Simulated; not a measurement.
# Generalised stacking fault on (110) of a KCl-RbCl solid solution (80 atoms): cost and accuracy of settings, part 2 of 2

Aim: see how far forces, energy, pressure and gap of generalised stacking fault on (110) of a KCl-RbCl solid solution (80 atoms) move when the settings change, and what each change costs. A setting counts as converged where the r.m.s. difference of forces stays under 1 % of the r.m.s. force.

Kohn-Sham DFT, PBE, PAW (set soft_2), plane waves.

The cell: 13 Rb, 40 Cl and 27 K. The host structure and its lattice constant were typed by rule, without a check against the phase diagram.

So far. Step 3 (Γ point alone): Forces differ from the reference by 7.4 meV/Å r.m.s., 2.9 % of their size, over a tolerance of 1 %; the energy by +42 meV/atom, the pressure by +0.58 GPa and the gap by -0.029 eV. The setting is coarser than the default on purpose. Step 4 (Support functions medium): Forces differ from the reference by 0.28 meV/Å r.m.s., 0.11 % of their size, well within a tolerance of 1 %; the energy by -0.21 meV/atom.

### Step 5. Dispersion D3(BJ)

Semilocal functionals miss long-range dispersion, so a term for it is added. Such a term doesn't depend on the density, so the levels stay.

This step: Kohn-Sham DFT, PBE+D3(BJ), PAW (set soft_2), plane waves.

Input file input.yaml:

```yaml
crystal:
  lattice:
    - [7.3394, 0.0, 0.0]
    - [0.0, 10.37948, 0.0]
    - [2.14068, 0.0, 26.0487]
  atoms:
    [... the 80 atom lines of step 2 ...]
kpoints:
  mp_grid: { grid: [2, 1, 1] }
hamiltonian:
  xc: pbe
  dispersion: d3bj
scf:
  occupations: { method: gaussian, width: 0.05 }
output:
  forces: true
  stress: true
  populations: intrinsic
  dos:
    method: { smearing: { sigma: 0.1 } }
    de: 0.1
    projected: { site_lists: { Cl: [Cl], K: [K], Rb: [Rb] } }
  eigenvalues: true
```

Command:

```
> dft run input.yaml --threads 4 --pin off --max-ram 8192MiB --backend cpu --events-out ev --progress --plain --runs-dir out
```

Numbers of over 12 decimals in the logs are rounded to 6 here.

The program printed:

```text
[...]
Crystal: 80 atoms, lattice volume = 1984.368 Å³
Basis set: ecut = 420 eV, 38857 PW (Γ), exchange–correlation on 100×144×360 points (8 copies of the dense FFT grid, shifted against one another)
Bands: 400, of which v1, the nominal top of the filled ones, is band 320 counted from 1 (319 counted from 0)
Symmetry: 1 space group operations
[...]
k-points: 2
[...]
SCF iter   1: F=—  HF=-127340.661362 eV  |F-HF|=—  |Δ(HF+E_count)|=         —  Δρ=4.00e-4  dr2=1.08e-2  ethr=1.77e-3  ⟨swp⟩=12.5  Hψ=4758  notcnv=0  defer=47
[...]
SCF iter   6: F=—  HF=-127340.635578 eV  |F-HF|=—  |Δ(HF+E_count)|=   7.58e-7  Δρ=1.98e-6  dr2=1.22e-7  ethr=1.68e-10  ⟨swp⟩=2.0  Hψ=1217  notcnv=0  defer=54
SCF iter   7: F=-127340.635578 eV  HF=-127340.635578 eV  |F-HF|=8.00e-10  |Δ(HF+E_count)|=   8.06e-9  Δρ=7.14e-7  dr2=8.36e-9  ethr=1.56e-11  ⟨swp⟩=12.5  Hψ=4200  notcnv=0
SCF 1 converged in 7 iterations: F = -127340.635578 eV  dr2 = 8.36e-9
[...]
SCF converged after 7 iterations
Free energy (F): -127340.635578 eV
[...]
Internal energy: -127340.635578 eV  (E = F + TS)
E sigma→0 (E₀):  -127340.635578 eV
Fermi energy:    6.421015 eV
[...]
Σ components = -127340.635578   (vs F -127340.635578, Δ=0.00e0)
--- Forces (eV/Å), atoms counted from 1 ---
  atom   1  Rb    -0.10812983    -0.02424873    -1.10965411
  atom   2  Cl    -0.06742990    -0.15789891     0.57593128
  atom   3  K     -0.11723529     0.00164250    -0.84445959
  atom   4  Cl     0.34239504    -0.13097528     1.09982786
[...]
atom  80  Cl    -0.13880590    -0.18159453    -0.61836025
  max |Σ_I F_I| component: 1.78e-5 eV/Å
--- Stress (GPa, compression-positive) ---
        3.565614       0.007779       0.209278
        0.007779       3.075024      -0.002889
        0.209278      -0.002889       4.819113
  P = ⅓ Tr σ = 3.8199 GPa (38.199 kbar)
--- Band table (eV) ---
[...]
--- intrinsic populations: 80 sites ---
  site symbol       q [e]
     0     Rb      8.1958
     1     Cl      7.7728
     2      K      8.2390
[...]
79     Cl      7.7737
  spilling = 0.000000 (of n_electrons = 640.000000)
```

Wall time 3.2 min (4 threads of Arm Neoverse N1, shared host); peak memory 6.6 GiB; 9.4 min of CPU time.

Forces differ from the reference by 1.5 meV/Å r.m.s., 0.60 % of their size; the pressure by -1.6 GPa.

### Step 6. The ladder side by side

Each row is set against the plane-wave reference (Kohn-Sham DFT, PBE, PAW (set soft_2), plane waves; r.m.s. force component 0.253 eV/Å). Energies are set beside the reference only for runs with its functional, potentials and electron count. Times are for 4 threads of Arm Neoverse N1, shared host. The reference's time includes the DOS, ELF and grids, which some other runs skip.

```csv
run,"Δ force, r.m.s. (meV/Å)",share of r.m.s. force (%),Δ energy (meV/atom),Δ pressure (GPa),Δ gap (eV),cycles,time,host memory (GiB)
reference,-,-,-,-,-,7,3.9 min,6.6
Γ point alone,7.36,2.91,41.9,0.584,-0.029,7,2.1 min,2.3
support functions medium,0.284,0.112,-0.214,0.0097,0,17,8.8 min,2.4
dispersion D3(BJ),1.52,0.599,-,-1.61,0,7,3.2 min,6.6
```

### Step 7. The reference in detail

With the settings judged, the reference run is read for its physics.

Neighbours are counted within 3.62 Å (Cl-K), 3.77 Å (Cl-Rb).

Length of the force by element and coordination:

```csv
element,coordination,atoms,mean length of the force (eV/Å),spread,least,most
Cl,all,40,0.352,0.280,0.123,1.48
Cl,7,8,0.825,0.306,0.539,1.48
Cl,8,32,0.234,0.0669,0.123,0.360
K,all,27,0.220,0.328,0.0072,0.936
K,7,6,0.830,0.0664,0.756,0.936
K,8,21,0.0453,0.0208,0.0072,0.0887
Rb,all,13,0.232,0.427,0.0237,1.34
Rb,7,2,1.23,0.113,1.12,1.34
Rb,8,11,0.0513,0.0174,0.0237,0.0768
```

Löwdin charges by element and coordination (they lack the spilled electrons, 0.035 e an atom on average):

```csv
element,coordination,atoms,mean charge (e),spread,least,most
Cl,all,40,-0.699,7.0e-4,-0.701,-0.698
Cl,7,8,-0.699,0.0011,-0.701,-0.698
Cl,8,32,-0.699,6.0e-4,-0.701,-0.698
K,all,27,0.756,0.0066,0.742,0.767
K,7,6,0.762,0.0044,0.754,0.767
K,8,21,0.754,0.0062,0.742,0.763
Rb,all,13,0.797,0.0056,0.787,0.806
Rb,7,2,0.804,0.0018,0.802,0.806
Rb,8,11,0.796,0.0051,0.787,0.804
```

Density of states as counts of states in windows of 1 eV (from the Fermi level), total and the larger projections:

```csv
from (eV),to (eV),total,Cl p,K s
-10,-6,0.0,0.0,0.0
-6,-5,0.2,0.2,0.0
-5,-4,74.4,68.9,2.4
-4,-3,138.4,133.2,0.9
-3,-2,26.9,26.5,0.0
-2,2,0.0,0.0,0.0
2,3,1.0,0.0,0.6
3,4,16.0,0.2,4.0
4,5,61.1,1.5,12.2
```

Between -26 and -10 eV lie 320 more states.

The stored curve holds about 560 of the 640 electrons; the rest, give or take the few that broadening carries across the Fermi level, lie in deeper levels below its range.

The levels nearest the highest filled one (over half full), pooled over k-points and spins:

```csv
level less the highest filled one (eV),occupation
-0.104,2
-0.0853,2
-0.0321,2
-0.031,2
-0.015,2
0,2
5.52,0
5.96,0
6.09,0
6.18,0
6.26,0
6.29,0
```

ELF in the ca plane at fractional y = 0.000, with atoms of Rb and Cl and K within 0.2 Å of it. It is the smooth field of the valence electrons, not physical close to the nuclei.

Ten even steps from '0' (0.00) to '9' (0.87), each cell a mean:
```
00000000000599789500233202899996127999610478
20002455420399899600000004983499302444204899
85115899862169998302343104982389400000006998
99416999996016874026898621798898202322006987
79626986898300210159999961389984037887303999
28826973799400000389978983025631179999820589
59825998998300000289835996100000599889961024
99713899995015641169978995000001699548983000
87401578751179996127999972024410499779983000
32000122210599799513788731389962179999951012
00000000000796159710233202899996127898611478
00002454310697259820000004983499302444203899
52016899851289999611343104982289400000006998
98217999994048997115898611798898202321006987
99517986898202441059999951389984037887303899
79617973799400000279978983025531279999820489
99616998998300000389836995000000599889961024
99404999996102320179978995000001699548983000
65102678862048984038999972024310499769983000
00000122210389998204888730489962179999951011
```
Columns run along c (16.0 Å, from fractional 0.00 to 0.61 of the cell), rows up along a (7.3 Å). Atoms in or near the plane, at fractional coordinates: Cl at (0.10, 0.22), Cl at (0.10, 0.72), K at (0.20, 0.94), Cl at (0.30, 0.16), Rb at (0.20, 0.44), Cl at (0.30, 0.66), Rb at (0.40, 0.88), Cl at (0.50, 0.10), Rb at (0.40, 0.38), Cl at (0.50, 0.61), K at (0.60, 0.83), K at (0.60, 0.33).

Electrostatic potential energy in the ca plane at fractional y = 0.000, with atoms of Rb and Cl and K within 0.2 Å of it. With pseudopotentials it is smooth inside the atoms' cores, unlike the true potential.

Ten even steps from '0' (-67 eV) to '9' (10 eV), each cell a mean:
```
99999999999963236899999999841268999999999988
99999999999974336899999999710027999999999755
89999999999986557999999999710017999999998533
57999865799998889999999999841148999999998532
04899632479999999999767899987689999999999744
01799632369999999998433699999999998778999877
02799843479999999997322589999999996335899999
46899987899999999998533699999999984223799999
88999999999987678999867899999999996324899999
99999999999962026999999999987789998667999999
99999999999840003899999999851268999999999988
99999999999850003899999999710027999999999755
99999999999984126899999999710017999999998533
68999865799998778999999999851148999999998532
35899632479999999999767899987689999999999754
34799622369999999997433699999999998778999987
35899743479999999997322589999999996335899999
67899987799999999998533699999999984223899999
89999999999987789999867899999999996324899999
99999999999975457999999999987889998657999999
```
Columns run along c (16.0 Å, from fractional 0.00 to 0.61 of the cell; values clipped at the 3rd and 97th percentile), rows up along a (7.3 Å). Atoms in or near the plane, at fractional coordinates: Cl at (0.10, 0.22), Cl at (0.10, 0.72), K at (0.20, 0.94), Cl at (0.30, 0.16), Rb at (0.20, 0.44), Cl at (0.30, 0.66), Rb at (0.40, 0.88), Cl at (0.50, 0.10), Rb at (0.40, 0.38), Cl at (0.50, 0.61), K at (0.60, 0.83), K at (0.60, 0.33).

Forces differ by site in this geometry: Cl atoms with 7 neighbours bear 0.83 eV/Å on average, against 0.23 eV/Å for those with 8. Mean Löwdin charges: Cl -0.70, K +0.76, Rb +0.80 e (they miss 0.44 % of the electrons, so they add up to more than the cell's charge).

### Step 8. Local order

These statistics describe the geometry on which the runs were made.

Density 3.00 g/cm³, 24.80 Å³ an atom.

g(r), total and by pair (bins of 0.2 Å):

```csv
r (Å),total,Cl-Cl,Cl-K,Cl-Rb,K-K,K-Rb,Rb-Rb
2.60,0.07,0.00,0.20,0.00,0.00,0.00,0.00
2.80,0.20,0.00,0.39,0.41,0.00,0.00,0.00
3.00,0.00,0.00,0.00,0.00,0.00,0.00,0.00
3.20,7.42,0.00,14.78,15.02,0.00,0.00,0.00
3.40,0.00,0.00,0.00,0.00,0.00,0.00,0.00
3.60,4.05,8.05,0.00,0.00,7.90,8.50,7.60
3.80,0.05,0.14,0.00,0.00,0.00,0.16,0.00
4.00,0.24,0.48,0.00,0.00,0.67,0.28,0.57
4.20,0.08,0.05,0.16,0.00,0.12,0.00,0.00
4.40,0.24,0.37,0.08,0.16,0.35,0.48,0.00
4.60,0.00,0.00,0.00,0.00,0.00,0.00,0.00
4.80,0.09,0.00,0.19,0.13,0.00,0.00,0.00
5.00,0.00,0.00,0.00,0.00,0.00,0.00,0.00
5.20,3.96,7.90,0.00,0.00,7.66,8.21,8.02
5.40,0.06,0.10,0.00,0.00,0.22,0.07,0.00
5.60,0.11,0.25,0.00,0.00,0.21,0.14,0.31
5.80,0.31,0.15,0.49,0.40,0.20,0.21,0.00
6.00,4.81,0.00,9.27,10.33,0.00,0.00,0.00
6.20,0.95,0.00,2.12,1.46,0.00,0.00,0.00
6.40,1.85,3.71,0.00,0.00,3.11,4.89,1.39
6.60,0.00,0.00,0.00,0.00,0.00,0.00,0.00
6.80,0.26,0.02,0.57,0.40,0.00,0.00,0.00
7.00,0.18,0.14,0.25,0.12,0.23,0.09,0.20
7.20,0.14,0.02,0.27,0.24,0.00,0.00,0.00
7.40,1.03,2.04,0.01,0.00,2.37,1.33,3.65
7.60,0.18,0.29,0.06,0.05,0.38,0.31,0.00
7.80,0.25,0.38,0.13,0.15,0.47,0.22,0.46
```

Bonds by pair of elements; cutoffs follow the first minimum of g(r), held within bounds set by covalent radii, and pairs that aren't listed don't count as bonded:

```csv
pair A-B,cutoff (Å),bonds,mean length (Å),spread (Å),shortest (Å),B about A,A about B
Cl-K,3.62,210,3.17,0.079,2.69,5.25,7.78
Cl-Rb,3.77,102,3.17,0.065,2.70,2.55,7.85
```

How many atoms have how many bonded neighbours:

```csv
element,mean,7,8
Cl,7.8,8,32
K,7.78,6,21
Rb,7.85,2,11
```

Bond angles (no mean is given where the spread exceeds 20°):

```csv
angle,count,mean (°),spread (°)
Cl-K-Cl,714,-,-
K-Cl-Rb,502,-,-
K-Cl-K,463,-,-
Cl-Rb-Cl,350,-,-
Rb-Cl-Rb,99,-,-
```

Bond length by coordination (bonds to H left out):

```csv
element,coordination,atoms,mean bond length (Å)
Cl,7,8,3.11
Cl,8,32,3.18
K,7,6,3.11
K,8,21,3.18
Rb,7,2,3.11
Rb,8,11,3.18
```

First main peaks of g(r), for some of the pairs, lie near 3.67 Å (Cl-Cl), 3.18 Å (Cl-K), 3.18 Å (Cl-Rb), 3.67 Å (K-K), 3.67 Å (K-Rb) and 3.68 Å (Rb-Rb). By these cutoffs 80 % of Cl atoms have 8, 78 % of K atoms have 8 and 85 % of Rb atoms have 8 bonded neighbours.

Local excerpt of 14 atoms (numbers count through the whole input) about K9, which has 7 bonded neighbours where the commonest count for K is 8; x, y, z are measured from there.

```csv
atom,x,y,z,distance (Å),bonds,Löwdin charge (e),Fx,Fy,Fz (eV/Å)
K9,0.00,0.00,0.00,0.00,7,0.76,0.09,-0.01,0.93
Cl74,-0.31,-0.01,-2.68,2.70,7,-0.70,-0.03,0.14,-0.77
Cl8,-1.82,2.58,0.02,3.16,7,-0.70,0.15,0.16,0.66
Cl6,1.84,2.57,0.01,3.16,7,-0.70,0.02,0.19,0.64
Cl2,1.82,-2.60,0.02,3.17,7,-0.70,-0.07,-0.16,0.58
Cl12,-1.83,-0.01,2.60,3.18,8,-0.70,0.19,0.15,0.16
Cl10,1.83,-0.01,2.61,3.19,8,-0.70,-0.20,0.17,0.14
Cl4,-1.83,-2.61,0.03,3.19,7,-0.70,0.34,-0.13,1.10
Rb11,3.66,-0.01,0.01,3.66,7,0.80,0.20,0.01,1.33
Rb11,-3.68,-0.01,0.01,3.68,7,0.80,0.20,0.01,1.33
K13,0.00,-2.61,2.61,3.70,8,0.75,-0.03,0.05,-0.01
K21,-0.01,2.61,2.62,3.70,8,0.76,0.01,-0.09,-0.01
K7,1.50,2.58,-2.69,4.02,7,0.76,-0.08,0.02,-0.76
K3,1.52,-2.61,-2.67,4.04,7,0.75,-0.12,0.00,-0.84
```

The column of bonds counts only the pairs Cl-K within 3.62 Å, Cl-Rb within 3.77 Å; other neighbours, such as metal atoms beside each other in a compound, aren't counted, and periodic images can show an atom twice.

### Step 9. Results

```yaml
free_energy_per_atom: -1591.5034 eV/atom
density: 3 g/cm³
pressure: 5.433 GPa
r_m_s_force_component: 0.2531 eV/Å
spacing_of_highest_filled_and_lowest_empty_level: 5.515 eV
wall_time_of_the_4_dft_runs: 18 min
```

What this shows: No finished run tests a higher cutoff or a denser k-mesh on its own, so convergence there is open. Of the numerical variants, support functions medium (0.11 %) stays within 1 % of the reference; Γ point alone (2.9 %) lies over 1 %. The change to dispersion D3(BJ) moves the forces by 1.5 meV/Å r.m.s. (0.60 %). At 80 atoms the run with support functions medium takes roughly 2.3 times the time of plane waves (whose run also made extra analyses, so the like-for-like ratio is larger), in 17 SCF cycles against 7. Differences between support functions and plane waves include what basis error the plane-wave run still has.

Between filled and empty levels lie 5.52 eV on the run's k-points; the mesh holds the band edges only if they fold onto it, so the gap at this level can be narrower or closed, while semilocal functionals tend to narrow gaps against experiment. Forces differ by site in this geometry: Cl atoms with 7 neighbours bear 0.83 eV/Å on average, against 0.23 eV/Å for those with 8. Counting bonds as in the table, 80 % of Cl atoms have 8, 78 % of K atoms have 8 and 85 % of Rb atoms have 8 bonded neighbours.

Caveats: The geometry was built by rule, was displaced at random and isn't relaxed at this level: its force components are 0.25 eV/Å r.m.s. The pressure of 5.4 GPa shows the cell to be compressed for this functional.

[Logs are printed without paths, hosts, clocks, repeated set-up lines and the standing remarks that a program may print on its own settings, such as how far it seeks lower states.]

[Hosts, paths, dates, database ids (printed as entryN), source tags and the programs' standing remarks are cut or masked in the printed files.]
